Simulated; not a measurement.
# Mo(100) with 4 thermally displaced layers, 2x2: scattering by thermal displacements, part 2 of 2

How much do lattice vibrations at 80 K scatter the electrons of Mo? Layers with random displacements are laid between perfect leads, and the resistance is followed against their length.

unnamed code; plane-wave DFT, PBE, PAW files; ballistic transport by layer matching (Landauer), zero bias; PAW set soft_1.

So far, open channels per spin nearest the Fermi level: step 2 (with 4 displaced layers) 6.78.

### 3. With 8 displaced layers

Each atom of 8 layers is moved at random, by amounts drawn from a normal law 0.0319 Å wide in each direction from the Debye model (450 K) at 80 K. A fresh draw is used; the growth of the resistance with length is what counts.

System of this step: Mo(100) with 8 thermally displaced layers, 2x2. The cell holds 72 atoms: 72 Mo. Its edges and angles: a = 6.294 Å, b = 6.294 Å, c = 28.323 Å, α = 90.0°, β = 90.0°, γ = 90.0°. It derives from Mo. Regions: lead, 40 atoms (40 Mo); scattering region, 32 atoms (32 Mo). The structure is stacked along c, and the current runs across the ab planes.

Input file input.yaml:

```yaml
crystal:
  lattice:
    - [6.294, 0.0, 0.0]
    - [0.0, 6.294, 0.0]
    - [0.0, 0.0, 28.323]
  atoms:
    - { symbol: Mo, position: [0.0, 0.0, 0.0277777778] }
    - { symbol: Mo, position: [0.0, 0.5, 0.0277777778] }
    - { symbol: Mo, position: [0.5, 0.0, 0.0277777778] }
    - { symbol: Mo, position: [0.5, 0.5, 0.0277777778] }
    - { symbol: Mo, position: [0.25, 0.25, 0.0833333333] }
    - { symbol: Mo, position: [0.25, 0.75, 0.0833333333] }
    - { symbol: Mo, position: [0.75, 0.25, 0.0833333333] }
    - { symbol: Mo, position: [0.75, 0.75, 0.0833333333] }
    - { symbol: Mo, position: [0.0, 0.0, 0.1388888889] }
    - { symbol: Mo, position: [0.0, 0.5, 0.1388888889] }
    - { symbol: Mo, position: [0.5, 0.0, 0.1388888889] }
    - { symbol: Mo, position: [0.5, 0.5, 0.1388888889] }
    - { symbol: Mo, position: [0.25, 0.25, 0.1944444444] }
    - { symbol: Mo, position: [0.25, 0.75, 0.1944444444] }
    - { symbol: Mo, position: [0.75, 0.25, 0.1944444444] }
    - { symbol: Mo, position: [0.75, 0.75, 0.1944444444] }
    - { symbol: Mo, position: [0.0, 0.0, 0.25] }
    - { symbol: Mo, position: [0.0, 0.5, 0.25] }
    - { symbol: Mo, position: [0.5, 0.0, 0.25] }
    - { symbol: Mo, position: [0.5, 0.5, 0.25] }
    - { symbol: Mo, position: [0.2591207842, 0.2566577184, 0.3059576089] }
    - { symbol: Mo, position: [0.2438828818, 0.7499774509, 0.3062940905] }
    - { symbol: Mo, position: [0.7434776646, 0.2520003071, 0.3060391526] }
    - { symbol: Mo, position: [0.7535237193, 0.7440053977, 0.3048111395] }
    - { symbol: Mo, position: [0.9977905447, 0.9940778728, 0.3630679016] }
    - { symbol: Mo, position: [0.9974894498, 0.5016654102, 0.3608202168] }
    - { symbol: Mo, position: [0.5080163382, 0.0066843331, 0.3618236334] }
    - { symbol: Mo, position: [0.4888447218, 0.5002633969, 0.3618802587] }
    - { symbol: Mo, position: [0.2550825598, 0.2468718429, 0.4187164312] }
    - { symbol: Mo, position: [0.2433153126, 0.7466510116, 0.4177185988] }
    - { symbol: Mo, position: [0.7502483392, 0.260137121, 0.4168787509] }
    - { symbol: Mo, position: [0.7467944522, 0.7480885831, 0.4154391262] }
    - { symbol: Mo, position: [0.9935317387, 0.0031914609, 0.4728760343] }
    - { symbol: Mo, position: [0.0065537096, 0.496179805, 0.4741224697] }
    - { symbol: Mo, position: [0.4985450985, 0.0079704486, 0.4717353377] }
    - { symbol: Mo, position: [0.4962766127, 0.5012645395, 0.4733826079] }
    - { symbol: Mo, position: [0.2508151117, 0.2470357578, 0.5262689043] }
    - { symbol: Mo, position: [0.2429047979, 0.7525448341, 0.5288912059] }
    - { symbol: Mo, position: [0.7491682579, 0.2445610233, 0.528759951] }
    - { symbol: Mo, position: [0.7435180002, 0.7463900897, 0.5284764235] }
    - { symbol: Mo, position: [0.9886086507, 0.0019559977, 0.5826789868] }
    - { symbol: Mo, position: [0.0005532289, 0.4996167607, 0.5835607122] }
    - { symbol: Mo, position: [0.5035142484, 0.9961607499, 0.5849319395] }
    - { symbol: Mo, position: [0.5036758529, 0.5042714002, 0.5846438064] }
    - { symbol: Mo, position: [0.2539871687, 0.2542731519, 0.6389739318] }
    - { symbol: Mo, position: [0.2427769513, 0.7493163336, 0.6380231842] }
    - { symbol: Mo, position: [0.7427973637, 0.2513084184, 0.6382492702] }
    - { symbol: Mo, position: [0.7447866106, 0.7447198026, 0.6391908584] }
    - { symbol: Mo, position: [0.0018157783, 0.0066949466, 0.6944287904] }
    - { symbol: Mo, position: [0.0052743182, 0.5070989717, 0.6957383819] }
    - { symbol: Mo, position: [0.4880256389, 0.0062202166, 0.6948265173] }
    - { symbol: Mo, position: [0.5021453443, 0.5018793404, 0.6948750466] }
    - { symbol: Mo, position: [0.25, 0.25, 0.75] }
    - { symbol: Mo, position: [0.25, 0.75, 0.75] }
    - { symbol: Mo, position: [0.75, 0.25, 0.75] }
    - { symbol: Mo, position: [0.75, 0.75, 0.75] }
    - { symbol: Mo, position: [0.0, 0.0, 0.8055555556] }
    - { symbol: Mo, position: [0.0, 0.5, 0.8055555556] }
    - { symbol: Mo, position: [0.5, 0.0, 0.8055555556] }
    - { symbol: Mo, position: [0.5, 0.5, 0.8055555556] }
    - { symbol: Mo, position: [0.25, 0.25, 0.8611111111] }
    - { symbol: Mo, position: [0.25, 0.75, 0.8611111111] }
    - { symbol: Mo, position: [0.75, 0.25, 0.8611111111] }
    - { symbol: Mo, position: [0.75, 0.75, 0.8611111111] }
    - { symbol: Mo, position: [0.0, 0.0, 0.9166666667] }
    - { symbol: Mo, position: [0.0, 0.5, 0.9166666667] }
    - { symbol: Mo, position: [0.5, 0.0, 0.9166666667] }
    - { symbol: Mo, position: [0.5, 0.5, 0.9166666667] }
    - { symbol: Mo, position: [0.25, 0.25, 0.9722222222] }
    - { symbol: Mo, position: [0.25, 0.75, 0.9722222222] }
    - { symbol: Mo, position: [0.75, 0.25, 0.9722222222] }
    - { symbol: Mo, position: [0.75, 0.75, 0.9722222222] }
kpoints:
  mp_grid: { grid: [4, 4, 1] }
hamiltonian:
  xc: pbe
  pseudopotentials: { kind: paw, paw: { folder: soft_1 } }
scf:
  occupations: { method: fermi_dirac, width: 0.1 }
output:
  transmission: { leads: [[0, 4]], kmesh: [8, 8], e_range: [-0.05, 0.05], de: 0.05 }
  write_potential: true
  write_density: true
  volumetric_format: npy
```

Started as:

```sh
$ dft run input.yaml --threads 8 --pin off --max-ram 15360MiB --backend cpu --events-out ev --progress --plain --runs-dir out
```

Numbers of over 12 decimals in the logs are rounded to 6 here.

Output:

```text
[...]
Crystal: 72 atoms, lattice volume = 1122.000 Å³
Basis set: ecut = 420 eV, 21955 PW (Γ)
Bands: 605, of which v1, the nominal top of the filled ones, is band 504 counted from 1 (503 counted from 0)
Symmetry: 1 space group operations
[...]
k-points: 10 of 16 (time reversal used)
[...]
SCF iter   1: F=—  HF=-356880.117085 eV  |F-HF|=—  |Δ(HF+E_count)|=         —  Δρ=1.06e-1  dr2=1.26e2  ethr=3.10e-3  ⟨swp⟩=4.4  Hψ=21937  notcnv=0
[...]
SCF iter   8: F=-356835.797174 eV  HF=-356835.797174 eV  |F-HF|=2.03e-8  |Δ(HF+E_count)|=   1.80e-9  Δρ=8.01e-7  dr2=2.45e-8  ethr=9.92e-12  ⟨swp⟩=6.5  Hψ=13742  notcnv=0
SCF 1 converged in 8 iterations: F = -356835.797174 eV  dr2 = 2.45e-8
[...]
transmission: 195 of 1904 steps passed
transmission: 381 of 1904 steps passed
[...]
transmission: 1904 of 1904 steps passed
SCF converged after 8 iterations
Free energy (F): -356835.797174 eV
[...]
Internal energy: -356834.155063 eV  (E = F + TS)
E sigma→0 (E₀):  -356834.976119 eV
Entropy (-TS):   -1.642110 eV (-22.807 meV/atom)
Fermi energy:    21.108814 eV
[...]
--- Band table (eV; the first three rows and the last of 10) ---
  k-point 0: bands = [... 500 lower, 20.9235, 20.9567, 20.9614, 20.9706, 20.9819, 20.9874, 21.0067, 21.0262, ... 97 higher]
  k-point 1: bands = [... 500 lower, 21.0575, 21.0661, 21.1011, 21.1137, 21.1265, 21.1545, 21.1610, 21.1712, ... 97 higher]
  k-point 2: bands = [... 500 lower, 20.9880, 21.0088, 21.0424, 21.0550, 21.2155, 21.2494, 21.3012, 21.3131, ... 97 higher]
  k-point 9: bands = [... 500 lower, 20.3380, 20.3549, 20.4053, 20.4289, 21.4314, 21.4488, 21.4701, 21.4793, ... 97 higher]
--- Transmission ---
  basis      : 349 plane waves across, 56 finite elements along
  points     : 34, standing for a mesh of 8 x 8
[...]
channels       : 6.593750e0 a spin
[...]
slowest decay  : 0.0394 /Å at (0.3750, 0.5000)
  junction   : crystal 0 to crystal 0, 0.70 to 27.45 Å
    transmission   : 6.128195e0 a spin
[...]
```

Run time: 21 min. Hardware: 8 threads of Arm Neoverse N1, shared host; peak memory 8.1 GiB; 2 h of CPU time.

Numbers from this step:

```yaml
free_energy: -356835.7972 eV
energy_at_zero_smearing: -356834.9761 eV
fermi_energy: 21.11 eV
transmission_per_spin_nearest_the_fermi_level: 6.128
open_channels_per_spin_nearest_the_fermi_level: 6.594
step_of_the_lead_s_potential: 1.5 meV
```

Per spin. Transmission, zone mean against energy, zero at the Fermi level:

```
energy (eV)  transmission, zone mean
    -0.0500                     6.13
     0.0000                     6.13
     0.0500                     6.09
```

Over the solved energies the transmission per spin lies between 6.09 and 6.13, out of 6.59 channels of the lead on average (up to 6.66).

### 4. With 12 displaced layers

Each atom of 12 layers is moved at random, by amounts drawn from a normal law 0.0319 Å wide in each direction from the Debye model (450 K) at 80 K. A fresh draw is used; the growth of the resistance with length is what counts.

System of this step: Mo(100) with 12 thermally displaced layers, 2x2. The cell holds 88 atoms: 88 Mo. Cell: a = 6.294 Å, b = 6.294 Å, c = 34.617 Å, α = 90.0°, β = 90.0°, γ = 90.0°. It derives from Mo. Regions: lead, 40 atoms (40 Mo); scattering region, 48 atoms (48 Mo). The structure is stacked along c, and the current runs across the ab planes.

Input file input.yaml:

```yaml
crystal:
  lattice:
    - [6.294, 0.0, 0.0]
    - [0.0, 6.294, 0.0]
    - [0.0, 0.0, 34.617]
  atoms:
    - { symbol: Mo, position: [0.0, 0.0, 0.0227272727] }
    - { symbol: Mo, position: [0.0, 0.5, 0.0227272727] }
    - { symbol: Mo, position: [0.5, 0.0, 0.0227272727] }
    - { symbol: Mo, position: [0.5, 0.5, 0.0227272727] }
    - { symbol: Mo, position: [0.25, 0.25, 0.0681818182] }
    - { symbol: Mo, position: [0.25, 0.75, 0.0681818182] }
    - { symbol: Mo, position: [0.75, 0.25, 0.0681818182] }
    - { symbol: Mo, position: [0.75, 0.75, 0.0681818182] }
    - { symbol: Mo, position: [0.0, 0.0, 0.1136363636] }
    - { symbol: Mo, position: [0.0, 0.5, 0.1136363636] }
    - { symbol: Mo, position: [0.5, 0.0, 0.1136363636] }
    - { symbol: Mo, position: [0.5, 0.5, 0.1136363636] }
    - { symbol: Mo, position: [0.25, 0.25, 0.1590909091] }
    - { symbol: Mo, position: [0.25, 0.75, 0.1590909091] }
    - { symbol: Mo, position: [0.75, 0.25, 0.1590909091] }
    - { symbol: Mo, position: [0.75, 0.75, 0.1590909091] }
    - { symbol: Mo, position: [0.0, 0.0, 0.2045454545] }
    - { symbol: Mo, position: [0.0, 0.5, 0.2045454545] }
    - { symbol: Mo, position: [0.5, 0.0, 0.2045454545] }
    - { symbol: Mo, position: [0.5, 0.5, 0.2045454545] }
    - { symbol: Mo, position: [0.2516170359, 0.2481829998, 0.2482496297] }
    - { symbol: Mo, position: [0.2494486187, 0.7459311041, 0.2509942422] }
    - { symbol: Mo, position: [0.7485381183, 0.2504225943, 0.2492179757] }
    - { symbol: Mo, position: [0.7474149716, 0.7499416138, 0.2486327785] }
    - { symbol: Mo, position: [0.0015222197, 0.9994630088, 0.2943631433] }
    - { symbol: Mo, position: [0.9878589359, 0.5025973286, 0.2951806326] }
    - { symbol: Mo, position: [0.4973168301, 0.9988044662, 0.2971265304] }
    - { symbol: Mo, position: [0.4997478824, 0.5004385104, 0.2940857613] }
    - { symbol: Mo, position: [0.2583396611, 0.2546447868, 0.3418911568] }
    - { symbol: Mo, position: [0.2502413434, 0.7546405688, 0.3412505309] }
    - { symbol: Mo, position: [0.7531042723, 0.2492295225, 0.3395524429] }
    - { symbol: Mo, position: [0.7552085795, 0.7402042586, 0.3406882399] }
    - { symbol: Mo, position: [0.998964604, 0.9947205161, 0.3869279888] }
    - { symbol: Mo, position: [0.99898583, 0.4977883522, 0.3868421275] }
    - { symbol: Mo, position: [0.4975873166, 0.0070317171, 0.3866871351] }
    - { symbol: Mo, position: [0.4975986872, 0.4901571503, 0.385159908] }
    - { symbol: Mo, position: [0.2555020855, 0.2497438167, 0.4315575778] }
    - { symbol: Mo, position: [0.2583189683, 0.7435065827, 0.43127911] }
    - { symbol: Mo, position: [0.7476075229, 0.252968335, 0.4312074273] }
    - { symbol: Mo, position: [0.7468945695, 0.7418739243, 0.4324895154] }
    - { symbol: Mo, position: [0.0040810839, 0.9975883407, 0.4774230744] }
    - { symbol: Mo, position: [0.9934559735, 0.4976114439, 0.4785410696] }
    - { symbol: Mo, position: [0.5006871374, 0.011696225, 0.4765481515] }
    - { symbol: Mo, position: [0.5029376923, 0.4990102509, 0.4777935373] }
    - { symbol: Mo, position: [0.2499634925, 0.2471589322, 0.5219286703] }
    - { symbol: Mo, position: [0.2655218241, 0.7496084403, 0.5208710267] }
    - { symbol: Mo, position: [0.7467164567, 0.253432579, 0.5222670373] }
    - { symbol: Mo, position: [0.7568872647, 0.7550746455, 0.5225870518] }
    - { symbol: Mo, position: [0.9976094048, 0.9949131906, 0.5675375303] }
    - { symbol: Mo, position: [0.9925422069, 0.5060972614, 0.5696459872] }
    - { symbol: Mo, position: [0.4936407957, 0.9940177249, 0.566553982] }
    - { symbol: Mo, position: [0.4951204838, 0.4842741567, 0.5671304014] }
    - { symbol: Mo, position: [0.2565656398, 0.2482500313, 0.6144229702] }
    - { symbol: Mo, position: [0.247524592, 0.7589133857, 0.6138197349] }
    - { symbol: Mo, position: [0.7480661118, 0.2629216575, 0.6133377018] }
    - { symbol: Mo, position: [0.7438175516, 0.7510221702, 0.6136006177] }
    - { symbol: Mo, position: [0.0053982726, 0.9953342243, 0.6598316151] }
    - { symbol: Mo, position: [0.0043170428, 0.4966198302, 0.6592411679] }
    - { symbol: Mo, position: [0.4957943147, 0.0118756634, 0.6584427801] }
    - { symbol: Mo, position: [0.4977063087, 0.4946041905, 0.6587723199] }
    - { symbol: Mo, position: [0.2499702526, 0.2538869358, 0.7039835289] }
    - { symbol: Mo, position: [0.2490595185, 0.7428290165, 0.7037838678] }
    - { symbol: Mo, position: [0.7639512875, 0.2552712981, 0.7038261886] }
    - { symbol: Mo, position: [0.7432294208, 0.7450611078, 0.7045254891] }
    - { symbol: Mo, position: [0.0001758096, 0.9962316713, 0.7488157657] }
    - { symbol: Mo, position: [0.0072007973, 0.5022866595, 0.7496552269] }
    - { symbol: Mo, position: [0.4988829017, 0.9973192498, 0.7472975013] }
    - { symbol: Mo, position: [0.5005855385, 0.4945803644, 0.7490770739] }
    - { symbol: Mo, position: [0.25, 0.25, 0.7954545455] }
    - { symbol: Mo, position: [0.25, 0.75, 0.7954545455] }
    - { symbol: Mo, position: [0.75, 0.25, 0.7954545455] }
    - { symbol: Mo, position: [0.75, 0.75, 0.7954545455] }
    - { symbol: Mo, position: [0.0, 0.0, 0.8409090909] }
    - { symbol: Mo, position: [0.0, 0.5, 0.8409090909] }
    - { symbol: Mo, position: [0.5, 0.0, 0.8409090909] }
    - { symbol: Mo, position: [0.5, 0.5, 0.8409090909] }
    - { symbol: Mo, position: [0.25, 0.25, 0.8863636364] }
    - { symbol: Mo, position: [0.25, 0.75, 0.8863636364] }
    - { symbol: Mo, position: [0.75, 0.25, 0.8863636364] }
    - { symbol: Mo, position: [0.75, 0.75, 0.8863636364] }
    - { symbol: Mo, position: [0.0, 0.0, 0.9318181818] }
    - { symbol: Mo, position: [0.0, 0.5, 0.9318181818] }
    - { symbol: Mo, position: [0.5, 0.0, 0.9318181818] }
    - { symbol: Mo, position: [0.5, 0.5, 0.9318181818] }
    - { symbol: Mo, position: [0.25, 0.25, 0.9772727273] }
    - { symbol: Mo, position: [0.25, 0.75, 0.9772727273] }
    - { symbol: Mo, position: [0.75, 0.25, 0.9772727273] }
    - { symbol: Mo, position: [0.75, 0.75, 0.9772727273] }
kpoints:
  mp_grid: { grid: [4, 4, 1] }
hamiltonian:
  xc: pbe
  pseudopotentials: { kind: paw, paw: { folder: soft_1 } }
scf:
  occupations: { method: fermi_dirac, width: 0.1 }
output:
  transmission: { leads: [[0, 4]], kmesh: [8, 8], e_range: [-0.05, 0.05], de: 0.05 }
  write_potential: true
  write_density: true
  volumetric_format: npy
```

Output:

```text
[...]
Crystal: 88 atoms, lattice volume = 1371.333 Å³
Basis set: ecut = 420 eV, 26839 PW (Γ)
Bands: 740, of which v1, the nominal top of the filled ones, is band 616 counted from 1 (615 counted from 0)
Symmetry: 1 space group operations
[...]
k-points: 10 of 16 (time reversal used)
[...]
SCF iter   1: F=—  HF=-436186.329863 eV  |F-HF|=—  |Δ(HF+E_count)|=         —  Δρ=1.06e-1  dr2=1.55e2  ethr=3.10e-3  ⟨swp⟩=4.5  Hψ=26803  notcnv=0
[...]
SCF iter   8: F=-436132.012043 eV  HF=-436132.012043 eV  |F-HF|=1.98e-8  |Δ(HF+E_count)|=   2.10e-9  Δρ=8.30e-7  dr2=2.50e-8  ethr=8.12e-12  ⟨swp⟩=6.1  Hψ=16821  notcnv=0
SCF 1 converged in 8 iterations: F = -436132.012043 eV  dr2 = 2.50e-8
[...]
transmission: 230 of 2278 steps passed
transmission: 456 of 2278 steps passed
[...]
transmission: 2278 of 2278 steps passed
SCF converged after 8 iterations
Free energy (F): -436132.012043 eV
[...]
Internal energy: -436129.844017 eV  (E = F + TS)
E sigma→0 (E₀):  -436130.928030 eV
Entropy (-TS):   -2.168026 eV (-24.637 meV/atom)
Fermi energy:    21.132319 eV
[...]
--- Band table (eV; the first three rows and the last of 10) ---
  k-point 0: bands = [... 612 lower, 21.0986, 21.1094, 21.1261, 21.1379, 21.1483, 21.1554, 21.3131, 21.3154, ... 120 higher]
  k-point 1: bands = [... 612 lower, 21.0814, 21.0871, 21.0975, 21.1059, 21.1128, 21.1248, 21.1385, 21.1447, ... 120 higher]
  k-point 2: bands = [... 612 lower, 21.0548, 21.0702, 21.0959, 21.1067, 21.1898, 21.2313, 21.3002, 21.3295, ... 120 higher]
  k-point 9: bands = [... 612 lower, 20.3164, 20.3766, 20.3803, 20.4559, 21.4053, 21.4447, 21.4605, 21.4837, ... 120 higher]
--- Transmission ---
  basis      : 349 plane waves across, 67 finite elements along
  points     : 34, standing for a mesh of 8 x 8
[...]
channels       : 6.593750e0 a spin
[...]
slowest decay  : 0.0448 /Å at (0.3750, 0.5000)
  junction   : crystal 0 to crystal 0, 0.70 to 33.74 Å
    transmission   : 5.677503e0 a spin
[...]
```

The job ended after 23 min (8 threads; peak memory 8.2 GiB).

Numbers from this step:

- free energy: -436132.0120 eV
- energy at zero smearing: -436130.9280 eV
- Fermi energy: 21.13 eV
- transmission per spin nearest the Fermi level: 5.678
- step of the lead's potential: 2.3 meV

Per spin. Table of transmission, zone mean by energy, zero at the Fermi level:

```
energy (eV)  transmission, zone mean
    -0.0500                     5.64
     0.0000                     5.68
     0.0500                     5.78
```

Over the solved energies the transmission per spin lies between 5.64 and 5.78, out of 6.64 channels of the lead on average (up to 6.78).

### 5. The fit

This step: plane-wave DFT, PBE, PAW files; ballistic transport by layer matching (Landauer), zero bias; resistivity from the slope of the area resistance; PAW set soft_1.

Numbers from this step:

* resistivity: 7.683 µΩ cm
* intercept: -0.02439 fΩ m²
* scatter about the fit: 0.008271 fΩ m²

Resistance, by row:

```
run  length (Å)      T  channels N  RA (fΩ m²)
 n4       6.294  6.485        6.74     0.02982
 n8       12.59  6.116       6.594     0.06063
n12       18.88  5.699       6.635      0.1265
```

The area resistance by length of the displaced region:

```
length of the displaced region (Å)  area resistance (fΩ m²)
                              6.29                   0.0298
                             12.59                   0.0606
                             18.88                    0.127
```

The area resistance goes from 0.030 to 0.13 fΩ m² between 6.3 and 18.9 Å, a slope of 7.7 µΩ cm.

By hand from the end points: (0.1265 − 0.02982) fΩ m² / (18.88 − 6.29) Å = 7.7 µΩ cm, since 1 fΩ m² per Å is 1000 µΩ cm.

### 6. Outcome

| Item | Value |
| --- | --- |
| resistivity from the slope | 7.68 µΩ cm |
| area resistance over 6.29 Å | 0.0298 fΩ m² |
| area resistance over 12.6 Å | 0.0606 fΩ m² |
| area resistance over 18.9 Å | 0.127 fΩ m² |

**Reading.** The slope gives 7.7 µΩ cm. The points scatter by 0.0083 fΩ m² about the line, with one random draw a length in a 2x2 cell, so the slope is a rough value. The mean square of the displacements drawn is 0.78, 0.99 and 1.2 of the nominal one at the three lengths; with each resistance scaled back by that, the slope is 5.5 µΩ cm, the value used below. The lead's own channel count moves between the runs (6.74, 6.59 and 6.64), which shifts RA and the slope too. Read with a model of isotropic scattering on a spherical Fermi surface and the lead's 1.3×10¹⁵ S/m², this slope means a mean free path near 121 Å; over these lengths the model's slope is 1.17 times its bulk resistivity, which would be 4.7 µΩ cm. This far under the Debye temperature the model doesn't describe a real metal: frozen displacements count zero-point motion as scattering and turn electrons through all angles, while in the metal the short-wave phonons freeze out. The measured value is 0.482 µΩ cm (CRC Handbook of Chemistry and Physics, 84th ed., 2003, Electrical Resistivity of Pure Metals); the scaled slope is 11 times that and the corrected value 9.8: clearly high.

[Logs are printed without paths, hosts, clocks, repeated set-up lines and the standing remarks that a program may print on its own settings, such as how far it seeks lower states.]

[Hosts, paths, dates, database ids (printed as entryN), source tags and the programs' standing remarks are cut or masked in the printed files.]
